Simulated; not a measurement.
# The stack of 1T-HfS2 under 1T-MgCl2, shifted by a third of the diagonal under a gate, part 4 of 4

Aim: charge, voltage and capacitance of the stack of 1T-HfS2 under 1T-MgCl2, shifted by a third of the diagonal in a field-effect set-up.

Plane-wave DFT, PBE-D3(BJ), built-in PAW.

So far. Step 10 (Gated layer, added electrons 6×10¹³ per cm²): Against the uncharged case this takes +8.43 V.

**13. Relaxing the charged layer, added electrons 2×10¹³ per cm²**

Input file input.yaml:

```yaml
crystal:
  lattice:
    - [3.6185127754, 0.0, 0.0]
    - [-1.8092563877, 3.1337239874, 0.0]
    - [0.0, 0.0, 47.2743535553]
  atoms:
    - { symbol: S, position: [0.6666666667, 0.3333333333, 0.40719753] }
    - { symbol: Hf, position: [0.0, 0.0, 0.4379730105] }
    - { symbol: S, position: [0.3333333333, 0.6666666667, 0.468689038] }
    - { symbol: Cl, position: [0.0, 0.0, 0.5343831411] }
    - { symbol: Mg, position: [0.3333333333, 0.6666666667, 0.5635210439] }
    - { symbol: Cl, position: [0.6666666667, 0.3333333333, 0.59280247] }
  periodic: [true, true, false]
  symmetry: { detect: true }
total_charge: -0.022679
kpoints:
  mp_grid: { grid: [18, 18, 1] }
hamiltonian:
  xc: pbe
  dispersion: d3bj
scf:
  occupations: { method: fermi_dirac, width: 0.05 }
  convergence: { dr2_threshold: 1.0e-09 }
relax:
  f_tol: 0.003
  max_steps: 50
  constraints: [{ site: 3, fix: z }]
external_charges:
  - { charge: 0, barrier: 10, axis: 3, height: 32.524, sigma: 0.25 }
  - { charge: 0.022679, axis: 3, height: 34.024, sigma: 0.5 }
output:
  write_potential: true
  write_density: true
  volumetric_format: npy
```

Started as:

```bash
> dft run input.yaml --threads 4 --pin off --max-ram 12288MiB --backend cpu --events-out ev --progress --plain --runs-dir out
```

Numbers of over 12 decimals in the logs are rounded to 6 here.

The log of the run:

```text
[...]
Crystal: 6 atoms, lattice volume = 536.064 Å³
Basis set: ecut = 420 eV, 10345 PW (Γ), exchange–correlation on 50×50×640 points (8 copies of the dense FFT grid, shifted against one another)
Bands: 38, of which v1, the nominal top of the filled ones, is band 31 counted from 1 (30 counted from 0)
Symmetry: 6 space group operations
[...]
k-points: 37 of 324 (time reversal used)
[...]
SCF iter   1: F=—  HF=-21621.265577 eV  |F-HF|=—  |Δ(HF+E_count)|=         —  Δρ=2.19e-2  dr2=4.11e0  ethr=3.10e-3  ⟨swp⟩=19.5  Hψ=11416  notcnv=0  defer=1
[...]
SCF iter  13: F=-21620.057603 eV  HF=-21620.057603 eV  |F-HF|=1.43e-9  |Δ(HF+E_count)|=   1.53e-9  Δρ=1.39e-7  dr2=1.05e-10  ethr=1.61e-12  ⟨swp⟩=11.7  Hψ=10805  notcnv=0
SCF 1 converged in 13 iterations: F = -21620.057603 eV  dr2 = 1.05e-10
[...]
relax step   1: F+E_penalty+E_count = -21620.05760344 eV  Δ(F+E_penalty+E_count) = +0.000e0 eV  max|allowed force component| = 2.031e-1 eV/Å  Δτ_max = 0.0000 Å  (13 SCF iters, accepted)
[...]
SCF iter   8: F=-21620.059586 eV  HF=-21620.059586 eV  |F-HF|=4.90e-9  |Δ(HF+E_count)|=  3.06e-10  Δρ=4.47e-7  dr2=7.83e-10  ethr=1.61e-12  ⟨swp⟩=11.9  Hψ=14441  notcnv=0
SCF 2 converged in 8 iterations: F = -21620.059586 eV  dr2 = 7.83e-10
relax step   2: F+E_penalty+E_count = -21620.05958583 eV  Δ(F+E_penalty+E_count) = -1.982e-3 eV  max|allowed force component| = 5.417e-2 eV/Å  Δτ_max = 0.0153 Å  (8 SCF iters, accepted)
SCF iter   1: F=—  HF=-21620.059799 eV  |F-HF|=—  |Δ(HF+E_count)|=         —  Δρ=2.59e-4  dr2=7.18e-4  ethr=2.55e-5  ⟨swp⟩=3.1  Hψ=2666  notcnv=0  defer=60
[...]
SCF iter   8: F=-21620.059797 eV  HF=-21620.059797 eV  |F-HF|=8.32e-9  |Δ(HF+E_count)|=   1.47e-8  Δρ=2.97e-7  dr2=2.84e-10  ethr=1.61e-12  ⟨swp⟩=11.0  Hψ=13209  notcnv=0
SCF 3 converged in 8 iterations: F = -21620.059797 eV  dr2 = 2.84e-10
relax step   3: F+E_penalty+E_count = -21620.05979653 eV  Δ(F+E_penalty+E_count) = -2.107e-4 eV  max|allowed force component| = 1.119e-2 eV/Å  Δτ_max = 0.0120 Å  (8 SCF iters, accepted)
SCF iter   1: F=—  HF=-21620.059693 eV  |F-HF|=—  |Δ(HF+E_count)|=         —  Δρ=1.34e-4  dr2=7.75e-5  ethr=2.50e-6  ⟨swp⟩=2.3  Hψ=2800  notcnv=0  defer=60
[...]
SCF iter   8: F=-21620.059807 eV  HF=-21620.059807 eV  |F-HF|=5.06e-9  |Δ(HF+E_count)|=   5.11e-9  Δρ=2.37e-7  dr2=2.00e-10  ethr=1.61e-12  ⟨swp⟩=12.3  Hψ=11854  notcnv=0
SCF 4 converged in 8 iterations: F = -21620.059807 eV  dr2 = 2.00e-10
relax step   4: F+E_penalty+E_count = -21620.05980700 eV  Δ(F+E_penalty+E_count) = -1.047e-5 eV  max|allowed force component| = 9.836e-4 eV/Å  Δτ_max = 0.0046 Å  (8 SCF iters, accepted)
[...]
SCF converged after 8 iterations
Free energy (F): -21620.059807 eV
[...]
Internal energy: -21620.056739 eV  (E = F + TS)
E sigma→0 (E₀):  -21620.058273 eV
Entropy (-TS):   -0.003068 eV (-0.511 meV/atom)
Fermi energy:    -3.950538 eV
[...]
--- Forces (eV/Å), atoms and charges each counted from 1 ---
  atom   1  S      0.00000000    -0.00000000    -0.00098358
  atom   2  Hf     0.00000000    -0.00000000     0.00084872
  atom   3  S     -0.00000000     0.00000000     0.00001420
  atom   4  Cl    -0.00000000     0.00000000     0.00399204
  atom   5  Mg     0.00000000    -0.00000000    -0.00008043
  atom   6  Cl     0.00000000    -0.00000000     0.00017256
  external charge   1     0.00000000     0.00000000     0.00012536
  external charge   2     0.00000000     0.00000000    -0.00410379
  max |Σ_I F_I| component, the external charges' with the atoms': 1.49e-5 eV/Å
--- Band table (eV; the first three rows and the last of 37) ---
  k-point 0: bands = [... 27 lower, -7.5832, -5.9740, -5.1304, -5.1304, -3.0542, -3.0542, -2.3721, -1.3954, ... 3 higher]
  k-point 1: bands = [... 27 lower, -7.5921, -5.8965, -5.3786, -5.2273, -3.0287, -2.9340, -2.2987, -1.2853, ... 3 higher]
  k-point 2: bands = [... 27 lower, -7.6162, -5.9621, -5.7311, -5.4552, -3.0655, -2.6400, -2.0896, -0.9991, ... 3 higher]
  k-point 36: bands = [... 27 lower, -8.0772, -7.0616, -7.0129, -6.9095, -2.2896, -1.5308, -1.5094, 0.4177, ... 3 higher]
--- Relaxed structure (4 steps of the walk, 4 accepted, 0 SCFs on fresh bases) ---
  F+E_penalty+E_count = -21620.05980700 eV   max|allowed force component| = 9.836e-4 eV/Å
  cell:  # Å, volume = 536.0638 Å³
    - [3.618513, 0.0, 0.0]
    - [-1.809256, 3.133724, 0.0]
    - [0.0, 0.0, 47.2743535553]
  atoms:
    - { symbol: S, position: [0.666667, 0.333333, 0.407282] }
    - { symbol: Hf, position: [0, 0, 0.438015] }
    - { symbol: S, position: [0.333333, 0.666667, 0.468858] }
    - { symbol: Cl, position: [0, 0, 0.5343831411] }
    - { symbol: Mg, position: [0.333333, 0.666667, 0.563116] }
    - { symbol: Cl, position: [0.666667, 0.333333, 0.592825] }
```

Wall time 89 s (4 threads of Arm Neoverse V1, shared host); peak memory 1.2 GiB.

The steps of the relaxation:

```
step  energy less that of the first step (eV)  largest force component (eV/Å)
   1                                   0.0000                          0.2031
   2                                  -0.0020                          0.0542
   3                                  -0.0022                          0.0112
   4                                  -0.0022                          0.0010
```

The run keeps the 6 symmetry operations that it works with, so distortions that break them were not tested.

The atoms that moved most (Å):

```
atom     dx     dy      dz  length
 Mg5  0.000  0.000  -0.019   0.019
  S3  0.000  0.000   0.008   0.008
```

Final coordinates:

```cif
data_structure
_symmetry_space_group_name_H-M 'P 1'
_symmetry_Int_Tables_number 1
_cell_length_a 3.6185
_cell_length_b 3.6185
_cell_length_c 47.2744
_cell_angle_alpha 90.000
_cell_angle_beta 90.000
_cell_angle_gamma 120.000
_cell_volume 536.06
loop_
_atom_site_label
_atom_site_type_symbol
_atom_site_fract_x
_atom_site_fract_y
_atom_site_fract_z
_atom_site_occupancy
S1 S 0.66667 0.33333 0.40728 1
Hf2 Hf 0.00000 0.00000 0.43801 1
S3 S 0.33333 0.66667 0.46886 1
Cl4 Cl 0.00000 0.00000 0.53438 1
Mg5 Mg 0.33333 0.66667 0.56312 1
Cl6 Cl 0.66667 0.33333 0.59282 1
```

This step gave:

```yaml
energy_at_zero_smearing: -21620.0583 eV
potential_beyond_the_upper_barrier_and_gate_less_the_barrier_from_the_fermi_level: 2.725 eV
```

The relaxation took 4 steps and lowered the energy by 0.0022 eV; the largest force on the free atoms ends at 9.8e-4 eV/Å.

**14. Varying the input**

An input spoilt on purpose, to show how the run answers: it repeats the earlier run at -1 × 10¹³ added electrons per cm² with scf.occupations from method: fermi_dirac, width: 0.02585 to method: fixed, and scf.max_iter set to 100.

input.yaml, the sections that differ from step 13:

```yaml
total_charge: 0.011339
kpoints:
  mp_grid: { grid: [48, 48, 1] }
scf:
  occupations: { method: fixed }
  convergence: { dr2_threshold: 1.0e-10 }
  max_iter: 100
output:
  forces: true
  eigenvalues: true
  write_potential: true
  write_density: true
  volumetric_format: npy
external_charges:
  - { charge: 0, barrier: 10, axis: 3, height: 32.524, sigma: 0.25 }
  - { charge: -0.011339, axis: 3, height: 34.024, sigma: 0.5 }
# crystal, hamiltonian: as in step 13
# relax: removed
```

The log of the run:

```text
Error: inconsistent input (total_charge, scf.occupations.method): 0.011339 gives a fractional electron count (61.989) which fixed/explicit occupations and the σ = 0 step fill (a smearing width below the step floor) cannot realise — use a smearing method with a finite width, such as fermi_dirac, or give a charge that leaves a whole count
```

Elapsed: 0.06 s, on 4 threads; peak memory 0.086 GiB.

The program refused the input before any cycle.

The program's message: “Error: inconsistent input (total_charge, scf.occupations.method): 0.011339 gives a fractional electron count (61.989) which fixed/explicit occupations and the σ = 0 step fill (a smearing width below t …”

The fault put into the input: fixed occupations, which need whole filled bands.

**15. A changed input**

An input spoilt on purpose, to show how the run answers: it repeats the earlier run at -1 × 10¹³ added electrons per cm² with scf.mixing to algorithm: anderson, beta: 0.95, ndim: 1, preconditioner: none, and scf.max_iter set to 75.

input.yaml: that of step 14 with these lines changed.

```diff
@@ -21,5 +21,6 @@
 scf:
-  occupations: { method: fixed }
+  occupations: { method: fermi_dirac, width: 0.02585 }
   convergence: { dr2_threshold: 1.0e-10 }
-  max_iter: 100
+  mixing: { algorithm: anderson, beta: 0.95, ndim: 1, preconditioner: none }
+  max_iter: 75
 output:
```

The log of the run:

```text
Engine: dft, aarch64-unknown-linux-gnu
Pseudopotentials: kind: paw
Pseudopotential: S, paw, valence charge 6, recommended cutoff 420 eV (normal), S.paw
Pseudopotential: Hf, paw, valence charge 26, recommended cutoff 420 eV (normal), Hf.paw
Pseudopotential: Cl, paw, valence charge 7, recommended cutoff 420 eV (normal), Cl.paw
Pseudopotential: Mg, paw, valence charge 10, recommended cutoff 420 eV (normal), Mg.paw
Functional definition: PBE
  parameter kappa = 0.804
  parameter beta = 0.066725
  exchange = pbe_x(kappa = kappa, mu = beta*pi^2/3)
  correlation = pbe_c(beta = beta)
Crystal: 6 atoms, lattice volume = 536.064 Å³
Basis set: ecut = 420 eV, 10345 PW (Γ), exchange–correlation on 50×50×640 points (8 copies of the dense FFT grid, shifted against one another)
Bands: 38, of which v1, the nominal top of the filled ones, is band 31 counted from 1 (30 counted from 0)
Symmetry: 6 space group operations
Space group: P3m1 (ITA 156), of the structure as read, at distance tolerance 8.1e-5 Å
k-points: 217 of 2304 (time reversal used)
Non-local potential: S, projectors of the file, l = 0: 2, l = 1: 2, l = 2: 2
Non-local potential: Hf, projectors of the file, l = 0: 3, l = 1: 2, l = 2: 2, l = 3: 3
Non-local potential: Cl, projectors of the file, l = 0: 2, l = 1: 2, l = 2: 2
Non-local potential: Mg, projectors of the file, l = 0: 3, l = 1: 2, l = 2: 1
PAW form: soft (Blöchl's): semilocal exchange-correlation on the pseudo side does not see the compensation charge
PAW one-centre angular grid: S, 110 points (default); XC on 64 Gauss nodes
PAW one-centre angular grid: Hf, 590 points (default); XC on 64 Gauss nodes
PAW one-centre angular grid: Cl, 110 points (default); XC on 64 Gauss nodes
PAW one-centre angular grid: Mg, 110 points (default); XC on 64 Gauss nodes
Initial density: superposition of atomic densities (neutral atoms: chi_scale 0, normalization atom, screened), built separately for each of the 2 bonded fragments (scf.initial_density.interfragment_charge_transfer: auto; true builds it for the cell as a whole; a typed value also counts as a typed key of the start: scf.initial_density.chi_scale says what that changes, if anything)
Initial wavefunctions: pseudopotential atomic-orbital guess
Functional: x = pbe(κ = 0.804, μ = 0.219515), c = pbe(β = 0.066725)
SCF iter   1: F=—  HF=-21621.082892 eV  |F-HF|=—  |Δ(HF+E_count)|=         —  Δρ=2.19e-2  dr2=4.09e0  ethr=3.10e-3  ⟨swp⟩=18.9  Hψ=68347  notcnv=0
SCF iter   2: F=—  HF=-21622.857702 eV  |F-HF|=—  |Δ(HF+E_count)|=    1.77e0  Δρ=3.38e-2  dr2=1.40e1  ethr=3.10e-3  ⟨swp⟩=5.1  Hψ=25456  notcnv=0  defer=496
SCF iter   3: F=—  HF=-21650.427179 eV  |F-HF|=—  |Δ(HF+E_count)|=    2.76e1  Δρ=2.68e-1  dr2=2.18e3  ethr=3.10e-3  ⟨swp⟩=13.9  Hψ=51176  notcnv=0  defer=693
SCF iter   4: F=—  HF=-36736.685610 eV  |F-HF|=—  |Δ(HF+E_count)|=    1.51e4  Δρ=8.02e-1  dr2=4.99e4  ethr=3.10e-3  ⟨swp⟩=41.0  Hψ=281684  notcnv=77  defer=792
SCF iter   5: F=—  HF=-134429.407244 eV  |F-HF|=—  |Δ(HF+E_count)|=    9.77e4  Δρ=1.28e0  dr2=1.88e5  ethr=3.10e-3  ⟨swp⟩=46.0  Hψ=564105  notcnv=6822  defer=1424
```

The job ended after 10 min (4 threads; peak memory 3 GiB).

Residual by cycle:

cycle, log10 residual and a bar from the least value:
```
        1        0.6 
        2        1.1 ###
        3        3.3 ##################
        4        4.7 ##########################
        5        5.3 ##############################
```

The run was cut off at its time limit.

After 5 cycles the residual stands at 1.9e5.

The fault put into the input: mixing far too strong.

**16. Results**

```
gap with uncharged gates                    : 1.21 eV
gate voltage at 11×10¹³ holes per cm²       : -13.08 V
gate voltage at 6×10¹³ electrons per cm²    : +8.43 V
total capacitance near 9×10¹³ holes per cm² : 1.66 µF/cm²
```

What this shows: Putting 11×10¹³ holes per cm² on the layer takes -13.08 V on the gate; how far the Fermi level moves against the bands is taken for single layers without spin and with an even electron count alone. Between the first holes and the first electrons the voltage runs over 5.16 V: the drop across the plates for that charge, plus the way of the Fermi level through the region of the 1.21 eV gap. The zero of the voltage lies where the smearing puts the uncharged Fermi level. Plates 6 Å apart would give 1.48 µF/cm² in vacuum; the computed total runs from 0.83 to 1.66 µF/cm². A value over that of the plates means that the screening charge has its centre outside the outer atoms; a low density of states works the other way. Few carriers sample few k-points, so the slopes at the lowest densities depend on the mesh and on the temperature. The gates are charged sheets behind model barriers, not atoms. Spin-orbit coupling is left out, which matters for the bands of elements this heavy.

[Logs are printed without paths, hosts, clocks, repeated set-up lines and the standing remarks that a program may print on its own settings, such as how far it seeks lower states.]

[Hosts, paths, dates, database ids (printed as entryN), source tags and the programs' standing remarks are cut or masked in the printed files.]

[Maps of the electrostatic potential energy from the program leave out the sawtooth potential of an applied field or a dipole correction, so their vacuum need not be flat; planar profiles and work functions include it.]
